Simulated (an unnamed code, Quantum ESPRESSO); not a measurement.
# Mode couplings of Nb (Im-3m) in a second program, part 2 of 5

Each step names its level of theory.

So far. Step 2 (Relaxing cell and atoms): The largest force is now zero by symmetry and the largest stress component 0.0039 GPa. Step 3 (Ground state with pw.x): With these potentials, mesh and smearing the cell is at -0.40 GPa. The relaxed cell has a = 3.309 Å (conventional setting).

## Step 4: Phonons and couplings with ph.x: Fermi–Dirac smearing of 0.1 eV

Level of this step: DFT PBE, scalar-relativistic, plane waves, GBRV ultrasoft pseudopotentials (Quantum ESPRESSO).

ph.x gives each mode's frequency and linewidth; λ of a mode follows from Gaussian double-delta sums over the k mesh, here at four widths.

Input file ph.in:

```
phonons and couplings
&inputph
   prefix = 'x'
   outdir = './tmp'
   tr2_ph = 1.0d-15
   fildyn = 'x.dyn'
   fildvscf = 'dvscf'
   ldisp = .true.
   nq1 = 3
   nq2 = 3
   nq3 = 3
   electron_phonon = 'simple'
   el_ph_ngauss = 0
   el_ph_sigma = 0.00734986
   el_ph_nsigma = 4
   alpha_mix(1) = 0.5
   amass(1) = 92.9064
/
```

Run with:

```
$ OMP_NUM_THREADS=1 mpirun -n 4 ph.x -nk 4 -in ph.in > ph.x.log
```

Output:

```text
[banner, memory and clock lines left out]
Program PHONON v.7.5

     ./tmp/x.save/

     IMPORTANT: XC functional enforced from input :
     Exchange-correlation= PBE
                           (   1   4   3   4   0   0   0)
     Any further DFT definition will be discarded
     Please, verify this is what you really want

     G-vector sticks info

     Reading collected, re-writing distributed wavefunctions in ./tmp/

     Dynamical matrices for ( 3, 3, 3)  uniform grid of q-points
     (   4 q-points):
       N         xq(1)         xq(2)         xq(3)
       1   0.000000000   0.000000000   0.000000000
       2   0.288675135   0.288675135   0.000000000
       3   0.577350269   0.288675135   0.288675135
       4  -0.000000000  -0.000000000   0.577350269

     Number and degeneracy of irreps per q-point
       N         xq(1)         xq(2)         xq(3)   N irreps
       1   0.000000000   0.000000000   0.000000000       1
        3
       2   0.288675135   0.288675135   0.000000000       3
     No degeneracy
       3   0.577350269   0.288675135   0.288675135       2
        1   2
       4  -0.000000000  -0.000000000   0.577350269       2
        1   2

     Saving dvscf to file. Distribute only q points, not irreducible representations.

     Calculation of q =    0.0000000   0.0000000   0.0000000

     phonons and couplings

     bravais-lattice index     =            0
     lattice parameter (alat)  =       5.4155  a.u.
     unit-cell volume          =     122.2600 (a.u.)^3
     number of atoms/cell      =            1
     number of atomic types    =            1
     kinetic-energy cut-off    =      45.0000  Ry
     charge density cut-off    =     360.0000  Ry
     convergence threshold     =      1.0E-15
     beta                      =       0.5000
     number of iterations used =            4
     Exchange-correlation= PBE
                           (   1   4   3   4   0   0   0)

     celldm(1)=    5.41546  celldm(2)=    0.00000  celldm(3)=    0.00000
     celldm(4)=    0.00000  celldm(5)=    0.00000  celldm(6)=    0.00000

     crystal axes: (cart. coord. in units of alat)
               a(1) = ( -0.5774  0.5774  0.5774 )
               a(2) = (  0.5774 -0.5774  0.5774 )
               a(3) = (  0.5774  0.5774 -0.5774 )

     reciprocal axes: (cart. coord. in units 2 pi/alat)
               b(1) = (  0.0000  0.8660  0.8660 )
               b(2) = (  0.8660  0.0000  0.8660 )
               b(3) = (  0.8660  0.8660  0.0000 )

     Atoms inside the unit cell:

     Cartesian axes

     site n.  atom      mass           positions (alat units)
        1  Nb     92.9064   tau(    1) = (    0.00000    0.00000    0.00000  )

     Computing dynamical matrix for
                    q = (   0.0000000   0.0000000   0.0000000 )

     49 Sym.Ops. (with q -> -q+G )

     G cutoff =  267.4321  (  14171 G-vectors)     FFT grid: ( 36, 36, 36)
     G cutoff =  133.7161  (   5017 G-vectors)  smooth grid: ( 24, 24, 24)

     number of k points=    72  Fermi-Dirac smearing, width (Ry)=  0.0073

     PseudoPot. # 1 for Nb read from file:
     ./pseudo/Nb.upf
     Pseudo is Ultrasoft + core correction, Zval = 13.0
     Using radial grid of  887 points,  6 beta functions with:
                l(1) =   0
                l(2) =   0
                l(3) =   1
                l(4) =   1
                l(5) =   2
                l(6) =   2
     Q(r) pseudized with  6 coefficients,  rinner =    1.000   1.000   1.000
                                                       1.000   1.000

     Mode symmetry, O_h (m-3m)  point group:

     Atomic displacements:
     There are    1 irreducible representations

     Representation     1      3 modes -  To be done

     Alpha used in Ewald sum =   2.8000

     Representation #   1 modes #   1   2   3

     Self-consistent Calculation

     Pert. #  1: Fermi energy shift (Ry) =    -7.3240E-26    -3.2914E-37
     Pert. #  2: Fermi energy shift (Ry) =     1.7233E-26    -4.1534E-37
     Pert. #  3: Fermi energy shift (Ry) =     3.7832E-26    -1.1951E-36

      thresh= 1.000E-02 alpha_mix =  0.500 |ddv_scf|^2 =  1.961E-06

     Pert. #  1: Fermi energy shift (Ry) =    -3.4466E-26    -1.4694E-39
     Pert. #  2: Fermi energy shift (Ry) =    -5.1699E-26     1.4694E-39
     Pert. #  3: Fermi energy shift (Ry) =    -4.0928E-26    -1.0775E-38

      thresh= 1.400E-04 alpha_mix =  0.500 |ddv_scf|^2 =  6.540E-08

     Pert. #  1: Fermi energy shift (Ry) =     8.6165E-27     4.8979E-40
     Pert. #  2: Fermi energy shift (Ry) =    -5.6007E-26    -6.7346E-40
     Pert. #  3: Fermi energy shift (Ry) =     6.8393E-26     3.6734E-40

      thresh= 2.557E-05 alpha_mix =  0.500 |ddv_scf|^2 =  1.598E-09

     Pert. #  1: Fermi energy shift (Ry) =    -2.8004E-26    -1.9132E-41
     Pert. #  2: Fermi energy shift (Ry) =     2.1541E-27    -4.2091E-41
     Pert. #  3: Fermi energy shift (Ry) =    -9.4243E-28     1.6454E-40

      thresh= 3.998E-06 alpha_mix =  0.500 |ddv_scf|^2 =  5.425E-12

     Pert. #  1: Fermi energy shift (Ry) =    -1.7233E-26     8.3704E-43
     Pert. #  2: Fermi energy shift (Ry) =    -2.5849E-26     4.1852E-42
     Pert. #  3: Fermi energy shift (Ry) =     2.2349E-26    -3.7069E-42

      thresh= 2.329E-07 alpha_mix =  0.500 |ddv_scf|^2 =  3.728E-13

     Pert. #  1: Fermi energy shift (Ry) =     2.1541E-26     1.4349E-42
     Pert. #  2: Fermi energy shift (Ry) =     1.9387E-26    -1.5784E-41
     Pert. #  3: Fermi energy shift (Ry) =    -2.6926E-28     9.0879E-42

      thresh= 6.106E-08 alpha_mix =  0.500 |ddv_scf|^2 =  1.772E-15

     Pert. #  1: Fermi energy shift (Ry) =    -2.1541E-27    -5.5006E-42
     Pert. #  2: Fermi energy shift (Ry) =    -4.9545E-26    -8.6096E-42
     Pert. #  3: Fermi energy shift (Ry) =    -2.5109E-26    -1.2914E-41

      thresh= 4.210E-09 alpha_mix =  0.500 |ddv_scf|^2 =  6.555E-18

     End of self-consistent calculation

     Convergence has been achieved

     Number of q in the star =    1
     List of q in the star:
          1   0.000000000   0.000000000   0.000000000

     Diagonalizing the dynamical matrix

     q = (    0.000000000   0.000000000   0.000000000 )

 **************************************************************************
     freq (    1) =       0.037724 [THz] =       1.258351 [cm-1]
     freq (    2) =       0.037724 [THz] =       1.258351 [cm-1]
     freq (    3) =       0.037724 [THz] =       1.258351 [cm-1]
 **************************************************************************

     Mode symmetry, O_h (m-3m)  point group:

     freq (   1-   3) =          1.3  [cm-1]   --> T_1u G_15  G_4- I

     Gaussian Broadening:   0.007 Ry, ngauss=   0
[...]
G-vector sticks info

     Title:
     phonons and couplings

     bravais-lattice index     =            0
     lattice parameter (alat)  =       5.4155  a.u.
     unit-cell volume          =     122.2600 (a.u.)^3
     number of atoms/cell      =            1
     number of atomic types    =            1
     number of electrons       =        13.00
     number of Kohn-Sham states=           14
     kinetic-energy cutoff     =      45.0000  Ry
     charge density cutoff     =     360.0000  Ry
     Exchange-correlation= PBE
                           (   1   4   3   4   0   0   0)

     celldm(1)=   5.415461  celldm(2)=   0.000000  celldm(3)=   0.000000
     celldm(4)=   0.000000  celldm(5)=   0.000000  celldm(6)=   0.000000

     crystal axes: (cart. coord. in units of alat)
               a(1) = (  -0.577350   0.577350   0.577350 )
               a(2) = (   0.577350  -0.577350   0.577350 )
               a(3) = (   0.577350   0.577350  -0.577350 )

     reciprocal axes: (cart. coord. in units 2 pi/alat)
               b(1) = (  0.000000  0.866025  0.866025 )
               b(2) = (  0.866025  0.000000  0.866025 )
               b(3) = (  0.866025  0.866025  0.000000 )

     PseudoPot. # 1 for Nb read from file:
     ./pseudo/Nb.upf
     Pseudo is Ultrasoft + core correction, Zval = 13.0
     Using radial grid of  887 points,  6 beta functions with:
[...]
l(5) =   2
                l(6) =   2
     Q(r) pseudized with  6 coefficients,  rinner =    1.000   1.000   1.000
                                                       1.000   1.000

     atomic species   valence    mass     pseudopotential
     Nb               13.00    92.90640     Nb( 1.00)

     48 Sym. Ops., with inversion, found

   Cartesian axes

     site n.     atom                  positions (alat units)
         1        Nb     tau(   1) = (   0.0000000   0.0000000   0.0000000  )

     number of k points=   588  Fermi-Dirac smearing, width (Ry)=  0.0073

     Number of k-points >= 100: set verbosity='high' to print them.

     Dense  grid:    14171 G-vectors     FFT dimensions: (  36,  36,  36)

     Smooth grid:     5017 G-vectors     FFT dimensions: (  24,  24,  24)

     The potential is recalculated from file :
     ./tmp/_ph0/x.q_4/x.save/charge-density

     Starting wfcs are   13 atomic +    1 random wfcs

     Band Structure Calculation
     Davidson diagonalization with overlap

     ethr =  7.69E-11,  avg # of iterations = 14.7

     End of band structure calculation

     Number of k-points >= 100: set verbosity='high' to print the bands.

     the Fermi energy is    17.8493 ev

     Writing config to output data dir ./tmp/_ph0/x.q_4/x.save/ :
     XML data file

     phonons and couplings

     bravais-lattice index     =            0
     lattice parameter (alat)  =       5.4155  a.u.
     unit-cell volume          =     122.2600 (a.u.)^3
     number of atoms/cell      =            1
     number of atomic types    =            1
     kinetic-energy cut-off    =      45.0000  Ry
     charge density cut-off    =     360.0000  Ry
     convergence threshold     =      1.0E-15
     beta                      =       0.5000
     number of iterations used =            4
     Exchange-correlation= PBE
                           (   1   4   3   4   0   0   0)

     celldm(1)=    5.41546  celldm(2)=    0.00000  celldm(3)=    0.00000
     celldm(4)=    0.00000  celldm(5)=    0.00000  celldm(6)=    0.00000

     crystal axes: (cart. coord. in units of alat)
               a(1) = ( -0.5774  0.5774  0.5774 )
               a(2) = (  0.5774 -0.5774  0.5774 )
               a(3) = (  0.5774  0.5774 -0.5774 )

     reciprocal axes: (cart. coord. in units 2 pi/alat)
               b(1) = (  0.0000  0.8660  0.8660 )
               b(2) = (  0.8660  0.0000  0.8660 )
               b(3) = (  0.8660  0.8660  0.0000 )

     Atoms inside the unit cell:

     Cartesian axes

     site n.  atom      mass           positions (alat units)
        1  Nb     92.9064   tau(    1) = (    0.00000    0.00000    0.00000  )

     Computing dynamical matrix for
                    q = (  -0.0000000  -0.0000000   0.5773503 )

      8 Sym.Ops. (no q -> -q+G )

     G cutoff =  267.4321  (  14171 G-vectors)     FFT grid: ( 36, 36, 36)
     G cutoff =  133.7161  (   5017 G-vectors)  smooth grid: ( 24, 24, 24)

     number of k points=   588  Fermi-Dirac smearing, width (Ry)=  0.0073

     PseudoPot. # 1 for Nb read from file:
     ./pseudo/Nb.upf
     Pseudo is Ultrasoft + core correction, Zval = 13.0
     Using radial grid of  887 points,  6 beta functions with:
                l(1) =   0
                l(2) =   0
                l(3) =   1
                l(4) =   1
                l(5) =   2
                l(6) =   2
     Q(r) pseudized with  6 coefficients,  rinner =    1.000   1.000   1.000
                                                       1.000   1.000

     Mode symmetry, C_4v (4mm)  point group:

     Atomic displacements:
     There are    2 irreducible representations

     Representation     1      1 modes -  To be done

     Representation     2      2 modes -  To be done

     Alpha used in Ewald sum =   2.8000

     Representation #   1 mode #   1

     Self-consistent Calculation

[...]
End of self-consistent calculation

     Convergence has been achieved

     Representation #   2 modes #   2   3

     Self-consistent Calculation

      thresh= 1.000E-02 alpha_mix =  0.500 |ddv_scf|^2 =  1.738E-05

      thresh= 4.169E-04 alpha_mix =  0.500 |ddv_scf|^2 =  1.240E-07

      thresh= 3.521E-05 alpha_mix =  0.500 |ddv_scf|^2 =  7.329E-09

      thresh= 8.561E-06 alpha_mix =  0.500 |ddv_scf|^2 =  2.126E-10

      thresh= 1.458E-06 alpha_mix =  0.500 |ddv_scf|^2 =  1.675E-12

      thresh= 1.294E-07 alpha_mix =  0.500 |ddv_scf|^2 =  7.844E-14

      thresh= 2.801E-08 alpha_mix =  0.500 |ddv_scf|^2 =  3.683E-15

      thresh= 6.068E-09 alpha_mix =  0.500 |ddv_scf|^2 =  2.996E-17

     End of self-consistent calculation

     Convergence has been achieved

     Number of q in the star =    6
     List of q in the star:
          1   0.000000000   0.000000000   0.577350269
          2   0.577350269   0.000000000   0.000000000
          3  -0.577350269  -0.000000000  -0.000000000
          4  -0.000000000   0.577350269  -0.000000000
          5   0.000000000  -0.577350269   0.000000000
          6  -0.000000000  -0.000000000  -0.577350269

     Diagonalizing the dynamical matrix

     q = (   -0.000000000  -0.000000000   0.577350269 )

 **************************************************************************
     freq (    1) =       5.204035 [THz] =     173.587934 [cm-1]
     freq (    2) =       5.204035 [THz] =     173.587934 [cm-1]
     freq (    3) =       5.590549 [THz] =     186.480635 [cm-1]
 **************************************************************************

     Mode symmetry, C_4v (4mm)  point group:

     freq (   1-   2) =        173.6  [cm-1]   --> E    G_5 D_5
     freq (   3-   3) =        186.5  [cm-1]   --> A_1  G_1 D_1

     Gaussian Broadening:   0.007 Ry, ngauss=   0
     DOS =  6.808887 states/spin/Ry/Unit Cell at Ef= 17.811083 eV
     double delta at Ef = 93.104944
[...]
Gaussian Broadening:   0.015 Ry, ngauss=   0
     DOS =  8.502628 states/spin/Ry/Unit Cell at Ef= 17.837092 eV
     double delta at Ef =156.998165
[...]
lambda(    2)=  0.2168   gamma=   47.66 GHz
     lambda(    3)=  0.3714   gamma=   94.25 GHz

     Gaussian Broadening:   0.022 Ry, ngauss=   0
     DOS =  9.076094 states/spin/Ry/Unit Cell at Ef= 17.861805 eV
     double delta at Ef =169.133139
     lambda(    1)=  0.2392   gamma=   56.15 GHz
     lambda(    2)=  0.2392   gamma=   56.15 GHz
     lambda(    3)=  0.3762   gamma=  101.90 GHz

     Gaussian Broadening:   0.029 Ry, ngauss=   0
     DOS =  8.960927 states/spin/Ry/Unit Cell at Ef= 17.886118 eV
     double delta at Ef =155.863011
     lambda(    1)=  0.2281   gamma=   52.87 GHz
     lambda(    2)=  0.2281   gamma=   52.87 GHz
     lambda(    3)=  0.3348   gamma=   89.55 GHz
```

Hardware: 4 MPI ranks of Intel Xeon Platinum 8175M at 2.50GHz (Skylake/Cascade Lake), shared host.

Numbers from this step:

```yaml
highest_frequency_solved_or_plainly_interpolated: 186.5 cm⁻¹
omega_log_against_width: 19.47, 18.71, 18.5, 18.4 meV, at widths 0.1 to 0.4 eV
```

As ph.x prints them, no sum rule imposed; at the zone centre the sum is no linewidth. Double-delta sums:

```
    q1      q2       q3  star  mode  omega (meV)  lambda_q, sigma 0.1 eV  lambda_q, sigma 0.2 eV  lambda_q, sigma 0.3 eV  lambda_q, sigma 0.4 eV  half width at sigma 0.2 (meV)
     0       0        0     1     1        0.156                       0                       0                       0                       0                              0
     0       0        0     1     2        0.156                       0                       0                       0                       0                              0
     0       0        0     1     3        0.156                       0                       0                       0                       0                              0
     0       0   0.3333    12     1        14.43                  0.0711                  0.1875                  0.2288                  0.2346                        0.07663
     0       0   0.3333    12     2        15.19                  0.0675                   0.171                  0.1953                  0.1936                         0.0775
     0       0   0.3333    12     3        19.91                   0.649                  0.5164                  0.4685                  0.4139                         0.4018
     0  0.3333   0.3333     8     1        15.39                  0.0705                  0.3731                  0.4763                  0.4849                         0.1735
     0  0.3333   0.3333     8     2        21.44                  0.0334                  0.1697                  0.2123                   0.222                         0.1531
     0  0.3333   0.3333     8     3        21.44                  0.0334                  0.1697                  0.2123                   0.222                         0.1531
0.3333  0.3333  -0.3333     6     1        21.52                  0.1126                  0.2168                  0.2392                  0.2281                         0.1971
0.3333  0.3333  -0.3333     6     2        21.52                  0.1126                  0.2168                  0.2392                  0.2281                         0.1971
0.3333  0.3333  -0.3333     6     3        23.12                  0.2248                  0.3714                  0.3762                  0.3348                         0.3898
```

Mean over the q mesh without its centre; few wavevectors enter, so none of the widths can be taken as converged. The coupling constant λ, lambda by Gaussian width:

```
Gaussian width (eV)  coupling constant λ, lambda
              0.100                        0.510
              0.200                        0.809
              0.300                        0.886
              0.400                        0.857
```

λ runs from 0.510 at 0.1 eV to 0.857 at 0.4 eV.

[end of part 2 of 5]

[Logs are printed without paths, hosts, clocks, repeated set-up lines and the standing remarks that a program may print on its own settings, such as how far it seeks lower states.]

[Hosts, paths, dates, database ids (printed as entryN), source tags and the programs' standing remarks are cut or masked in the printed files.]
